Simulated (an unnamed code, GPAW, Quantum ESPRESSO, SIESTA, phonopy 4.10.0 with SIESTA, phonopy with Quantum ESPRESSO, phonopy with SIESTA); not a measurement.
# Ca3Re (Fm-3m): modes at Γ in several programs, part 2 of 2

Wanted: relaxed cell and Γ modes of Ca3Re (Fm-3m), from more than one program.

Quantum ESPRESSO 7.5; DFT PBEsol, scalar-relativistic, plane waves, PseudoDojo norm-conserving pseudopotentials (first level; the others are named where they enter).

So far. Step 5 (Force constants by phonopy, Quantum ESPRESSO PBEsol …): The lowest optical mode at Γ lies at 67 cm⁻¹. Step 6 (Forces on displaced atoms, SIESTA PBEsol DZP): The largest force components lie between 0.081 and 0.11 eV/Å.

The structure was built from a prototype and need not be the compound's stable phase.

### Step 7. From forces to phonons, SIESTA PBEsol DZP

Level of this step: DFT PBEsol, numerical atomic orbitals (DZP), PseudoDojo norm-conserving pseudopotentials converted to PSML (phonopy 4.10.0 with SIESTA).

Contents of phonons.py:

```python
import numpy as np
import phonopy

ph = phonopy.load('phonopy_disp.yaml', produce_fc=False, is_nac=False)
f = np.load('forces.npy')
ph.forces = f - f.mean(axis=1, keepdims=True)
ph.produce_force_constants()
ph.symmetrize_force_constants()
ph.run_qpoints([[0, 0, 0]])
print('THz', np.round(ph.qpoints.frequencies[0], 3))
ph.set_irreps([0, 0, 0], degeneracy_tolerance=0.05)
ph.show_irreps()
```

Run with:

```
$ python phonons.py
```

Log:

```text
THz [-0.    -0.    -0.     3.98   3.98   3.98   7.529  7.529  7.529  8.205
  8.205  8.205]

-------------------------------
  Irreducible representations
-------------------------------
q-point: [0. 0. 0.]
Point group: m-3m
Point group at q-point: m-3m

Original rotation matrices:

     1         2         3         4         5         6
 --------  --------  --------  --------  --------  --------
  1  0  0  -1  0  0   1  1  1  -1 -1 -1   0  1  0   0 -1  0
  0  1  0   0 -1  0   0  0 -1   0  0  1   1  0  0  -1  0  0
  0  0  1   0  0 -1  -1  0  0   1  0  0  -1 -1 -1   1  1  1

     7         8         9        10        11        12
 --------  --------  --------  --------  --------  --------
  0  0 -1   0  0  1   0  0  1   0  0 -1  -1  0  0   1  0  0
  1  1  1  -1 -1 -1  -1 -1 -1   1  1  1   0 -1  0   0  1  0
  0 -1  0   0  1  0   1  0  0  -1  0  0   1  1  1  -1 -1 -1

    13        14        15        16        17        18
 --------  --------  --------  --------  --------  --------
 -1 -1 -1   1  1  1   0 -1  0   0  1  0   0  0  1   0  0 -1
  0  0  1   0  0 -1  -1  0  0   1  0  0   0  1  0   0 -1  0
  0  1  0   0 -1  0   0  0 -1   0  0  1  -1 -1 -1   1  1  1

    19        20        21        22        23        24
 --------  --------  --------  --------  --------  --------
 -1  0  0   1  0  0  -1 -1 -1   1  1  1   0 -1  0   0  1  0
  0  0 -1   0  0  1   1  0  0  -1  0  0   1  1  1  -1 -1 -1
  0 -1  0   0  1  0   0  0  1   0  0 -1  -1  0  0   1  0  0

    25        26        27        28        29        30
 --------  --------  --------  --------  --------  --------
  1  0  0  -1  0  0   1  1  1  -1 -1 -1   0  1  0   0 -1  0
 -1 -1 -1   1  1  1   0 -1  0   0  1  0   0  0  1   0  0 -1
  0  1  0   0 -1  0   0  0 -1   0  0  1   1  0  0  -1  0  0

    31        32        33        34        35        36
 --------  --------  --------  --------  --------  --------
  0  0 -1   0  0  1  -1 -1 -1   1  1  1   0 -1  0   0  1  0
[...]
37        38        39        40        41        42
 --------  --------  --------  --------  --------  --------
[...]
43        44        45        46        47        48
 --------  --------  --------  --------  --------  --------
[...]
Transformation matrix:

-0.500  0.000 -0.500
 0.000  0.500  0.500
 0.500  0.500  0.000

Rotation matrices after transformation matrix:

     E         i        C4        S4       C4^2       sgh
 --------  --------  --------  --------  --------  --------
[...]
C4        S4       C4^2       sgh       C2        sgd
 --------  --------  --------  --------  --------  --------
[...]
C4^2       sgh       C2        sgd       C3        S6
 --------  --------  --------  --------  --------  --------
[...]
C2        sgd       C3        S6        C4        S4
 --------  --------  --------  --------  --------  --------
[...]
C3        S6        C2        sgd       C3        S6
 --------  --------  --------  --------  --------  --------
[...]
C4        S4        C3        S6        C4        S4
 --------  --------  --------  --------  --------  --------
[...]
0  1  0   0 -1  0   0  0  1   0  0 -1   0  0  1   0  0 -1
  1  0  0  -1  0  0   1  0  0  -1  0  0   0 -1  0   0  1  0

    C3        S6        C2        sgd       C3        S6
 --------  --------  --------  --------  --------  --------
  0 -1  0   0  1  0  -1  0  0   1  0  0   0 -1  0   0  1  0
  0  0  1   0  0 -1   0  0  1   0  0 -1   0  0 -1   0  0  1
 -1  0  0   1  0  0   0  1  0   0 -1  0   1  0  0  -1  0  0

    C2        sgd       C3        S6        C4        S4
 --------  --------  --------  --------  --------  --------
 -1  0  0   1  0  0   0  1  0   0 -1  0   1  0  0  -1  0  0
  0  0 -1   0  0  1   0  0 -1   0  0  1   0  0 -1   0  0  1
  0 -1  0   0  1  0  -1  0  0   1  0  0   0  1  0   0 -1  0

Character table:

  1 (  -0.000): T1u
    ( 3,   0.0) ( 3, 180.0) ( 1,   0.0) ( 1, 180.0) ( 1, 180.0) ( 1,   0.0)
    ( 1,   0.0) ( 1, 180.0) ( 1, 180.0) ( 1,   0.0) ( 1, 180.0) ( 1,   0.0)
    ( 1, 180.0) ( 1,   0.0) ( 1, 180.0) ( 1,   0.0) ( 0,   0.0) ( 0,   0.0)
    ( 1, 180.0) ( 1,   0.0) ( 0,   0.0) ( 0,   0.0) ( 1,   0.0) ( 1, 180.0)
    ( 0,   0.0) ( 0,   0.0) ( 1, 180.0) ( 1,   0.0) ( 0,   0.0) ( 0,   0.0)
    ( 1,   0.0) ( 1, 180.0) ( 0,   0.0) ( 0,   0.0) ( 1,   0.0) ( 1, 180.0)
    ( 0,   0.0) ( 0,   0.0) ( 1, 180.0) ( 1,   0.0) ( 0,   0.0) ( 0,   0.0)
    ( 1, 180.0) ( 1,   0.0) ( 0,   0.0) ( 0,   0.0) ( 1,   0.0) ( 1, 180.0)

  4 (   3.980): T1u
    ( 3,   0.0) ( 3, 180.0) ( 1,   0.0) ( 1, 180.0) ( 1, 180.0) ( 1,   0.0)
    ( 1,   0.0) ( 1, 180.0) ( 1, 180.0) ( 1,   0.0) ( 1, 180.0) ( 1,   0.0)
    ( 1, 180.0) ( 1,   0.0) ( 1, 180.0) ( 1,   0.0) ( 0,   0.0) ( 0,   0.0)
    ( 1, 180.0) ( 1,   0.0) ( 0,   0.0) ( 0,   0.0) ( 1,   0.0) ( 1, 180.0)
    ( 0,   0.0) ( 0,   0.0) ( 1, 180.0) ( 1,   0.0) ( 0,   0.0) ( 0,   0.0)
    ( 1,   0.0) ( 1, 180.0) ( 0,   0.0) ( 0,   0.0) ( 1,   0.0) ( 1, 180.0)
    ( 0,   0.0) ( 0,   0.0) ( 1, 180.0) ( 1,   0.0) ( 0,   0.0) ( 0,   0.0)
    ( 1, 180.0) ( 1,   0.0) ( 0,   0.0) ( 0,   0.0) ( 1,   0.0) ( 1, 180.0)

  7 (   7.529): T2g
[...]
10 (   8.205): T1u
    ( 3,   0.0) ( 3, 180.0) ( 1,   0.0) ( 1, 180.0) ( 1, 180.0) ( 1,   0.0)
    ( 1,   0.0) ( 1, 180.0) ( 1, 180.0) ( 1,   0.0) ( 1, 180.0) ( 1,   0.0)
    ( 1, 180.0) ( 1,   0.0) ( 1, 180.0) ( 1,   0.0) ( 0,   0.0) ( 0,   0.0)
    ( 1, 180.0) ( 1,   0.0) ( 0,   0.0) ( 0,   0.0) ( 1,   0.0) ( 1, 180.0)
    ( 0,   0.0) ( 0,   0.0) ( 1, 180.0) ( 1,   0.0) ( 0,   0.0) ( 0,   0.0)
    ( 1,   0.0) ( 1, 180.0) ( 0,   0.0) ( 0,   0.0) ( 1,   0.0) ( 1, 180.0)
    ( 0,   0.0) ( 0,   0.0) ( 1, 180.0) ( 1,   0.0) ( 0,   0.0) ( 0,   0.0)
    ( 1, 180.0) ( 1,   0.0) ( 0,   0.0) ( 0,   0.0) ( 1,   0.0) ( 1, 180.0)
```

Worked out from the results:

| Property | Result |
| --- | --- |
| highest optical zone-centre mode (no LO-TO term) | 273.7 cm⁻¹ |
| lowest optical zone-centre mode | 132.8 cm⁻¹ |

No LO-TO term; unit eigenvectors of the mass-weighted matrix. The modes at Γ (shares of kinetic energy by element, %):

```csv
mode,frequency (cm⁻¹),symmetry,Re %,Ca %
1,0.0,T1u,61,39
2,0.0,T1u,61,39
3,0.0,T1u,61,39
4,132.8,T1u,37,63
5,132.8,T1u,37,63
6,132.8,T1u,37,63
7,251.2,T2g,0,100
8,251.2,T2g,0,100
9,251.2,T2g,0,100
10,273.7,T1u,2,98
11,273.7,T1u,2,98
12,273.7,T1u,2,98
```

Displacements in mode 6 (132.8 cm⁻¹), the largest set to 1:
```
Re1 -0.44  0.04 -0.01
Ca2  1.00 -0.08  0.03
Ca3  0.52 -0.04  0.01
Ca4  0.52 -0.04  0.01
```

Displacements in mode 9 (251.2 cm⁻¹), the largest set to 1:
```
Re1  0.00  0.00  0.00
Ca2  0.00  0.00  0.00
Ca3  0.47 -0.06  1.00
Ca4 -0.47  0.06 -1.00
```

The highest optical mode goes from 209 cm⁻¹ in the first level to 274 cm⁻¹ in the same cell.

### Step 8. The two compared: Quantum ESPRESSO PBEsol PseudoDojo 60 (own cell) and SIESTA PBEsol DZP

Both runs label their modes, so like is set beside like.

Worked out from the results:

```yaml
root_mean_square_difference: 61.97 cm⁻¹
largest_difference: 65.97 cm⁻¹
```

Optical modes, paired by symmetry label. Frequencies side by side, by row:

```csv
q (reciprocal lattice),mode,Quantum ESPRESSO PBEsol PseudoDojo 60 (own cell) (cm⁻¹),SIESTA PBEsol DZP (cm⁻¹)
0 0 0,4,66.78,132.8
0 0 0,5,66.78,132.8
0 0 0,6,66.78,132.8
0 0 0,7,196.6,251.2
0 0 0,8,196.6,251.2
0 0 0,9,196.6,251.2
0 0 0,10,208.9,273.7
0 0 0,11,208.9,273.7
0 0 0,12,208.9,273.7
```

The largest difference on the solved modes is 66.0 cm⁻¹, 32 % of the first level's highest frequency, on a mode that goes from 67 to 133 cm⁻¹. With one functional a miss of this size is no scatter between programs: it points to the atomic-orbital basis or the pseudopotentials of the second run.

### Step 9. Forces on displaced atoms, GPAW LDA dzp

Atomic orbitals (dzp) on a grid make a smaller and less complete basis than plane waves.

This step: DFT LDA, scalar-relativistic, numerical atomic orbitals (dzp), GPAW PAW setups (GPAW 26.7.0).

Contents of forces.py:

```python
import os
import numpy as np
from ase.io import read, write
from gpaw import GPAW, FermiDirac
from glob import glob
from ase.parallel import parprint, world

def calculator(label):
    return GPAW(mode='lcao', basis='dzp', h=0.14, xc='LDA', kpts={'size': (10, 10, 10), 'gamma': True},
                occupations=FermiDirac(0.1), convergence={'density': 1e-7}, maxiter=200, txt=label + '.txt')

forces = []
for name in sorted(glob('POSCAR-*')):
    atoms = read(name, format='vasp')
    atoms.calc = calculator(name.replace('POSCAR', 'disp'))
    forces.append(atoms.get_forces())
    parprint(name, 'energy', round(atoms.get_potential_energy(), 6), 'eV  largest force', round(float(abs(forces[-1]).max()), 5), 'eV/A', flush=True)
if world.rank == 0:
    np.save('forces.npy', np.array(forces))
```

Contents of POSCAR:

```
Re Ca
 1.0000000000000000
    -3.6822750999999978    0.0000000000000000    3.6822750999999991
     0.0000000000000000    3.6822750999999974    3.6822750999999987
    -3.6822750999999987    3.6822750999999991    0.0000000000000000
 Re  Ca 
   1   3
Direct
  0.0000000000000000  0.0000000000000000  0.0000000000000000
  0.5000000000000001  0.5000000000000000  0.4999999999999999
  0.7500000000000001  0.7499999999999999  0.7499999999999999
  0.2500000000000001  0.2500000000000000  0.2500000000000000
```

Contents of displace.py:

```python
import phonopy
from phonopy.interface.calculator import read_crystal_structure, write_supercells_with_displacements

cell, info = read_crystal_structure('POSCAR', interface_mode='vasp')
ph = phonopy.Phonopy(cell, supercell_matrix=[1, 1, 1], primitive_matrix='P')
ph.generate_displacements(distance=0.02)
write_supercells_with_displacements('vasp', ph.supercell, ph.supercells_with_displacements)
ph.save('phonopy_disp.yaml')
print(len(ph.supercells_with_displacements), 'displaced supercells of', len(ph.supercell), 'atoms')
```

Run with:

```
$ python displace.py
$ mpirun -n 4 gpaw python forces.py
```

Log:

```text

```

The run was cut off at its time limit.

The time allotted to this level ran out, so this level gives no phonons.

### Step 10. All levels side by side

Results are set side by side.

Optical modes at the zone centre, no LO-TO term. Levels:

```csv
level,volume (Å³/atom),highest (cm⁻¹),median (cm⁻¹),lowest optical (cm⁻¹),imaginary modes
Quantum ESPRESSO PBEsol PseudoDojo 60 (own cell),24.96,208.9,196.6,66.8,0
SIESTA PBEsol DZP,24.96,273.7,251.2,132.8,0
```

The highest mode spans 208.9 to 273.7 cm⁻¹ over the rows.

### Step 11. Outcome

| Quantity | Value |
| --- | --- |
| space group after relaxation | Fm-3m |
| highest and lowest optical mode, Quantum ESPRESSO PBEsol PseudoDojo 60 (own cell) | 209 and 67 cm⁻¹ |
| highest and lowest optical mode, SIESTA PBEsol DZP | 274 and 133 cm⁻¹ |
| highest optical zone-centre mode (no LO-TO term) (first level) | 208.9 cm⁻¹ |

With Quantum ESPRESSO PBEsol the optical modes of Ca3Re at the zone centre run from 67 to 209 cm⁻¹, so it is stable at Γ. In the first level's cell, SIESTA PBEsol DZP misses Quantum ESPRESSO PBEsol PseudoDojo 60 by 30 % of its highest frequency (root mean square). No phonons were obtained from GPAW LDA dzp. No row of the table has an imaginary mode at the zone centre; other wavevectors were not solved. These are harmonic frequencies at zero temperature: anharmonic shifts and linewidths and thermal expansion are left out. Spin-orbit coupling is left out, which can matter for the heavy elements here. In a metal the frequencies hang on the k mesh and the smearing, most of all near Kohn anomalies. The runs are without spin polarisation, although the cell has an odd electron count or an open d or f shell, so a magnetic state was not tested. The unnamed code's run uses PAW files made for PBE under another functional. The structure is a hypothetical one, built on a prototype. The electrons are smeared by 0.1 eV in the forces, which acts like an electron temperature; in a metal or semimetal, modes can move by several per cent with it and with the k mesh.

[Host names and launcher messages were left out of these logs when they were recorded.]

[Logs are printed without paths, hosts, clocks, repeated set-up lines and the standing remarks that a program may print on its own settings, such as how far it seeks lower states.]

[Hosts, paths, dates, database ids (printed as entryN), source tags and the programs' standing remarks are cut or masked in the printed files.]
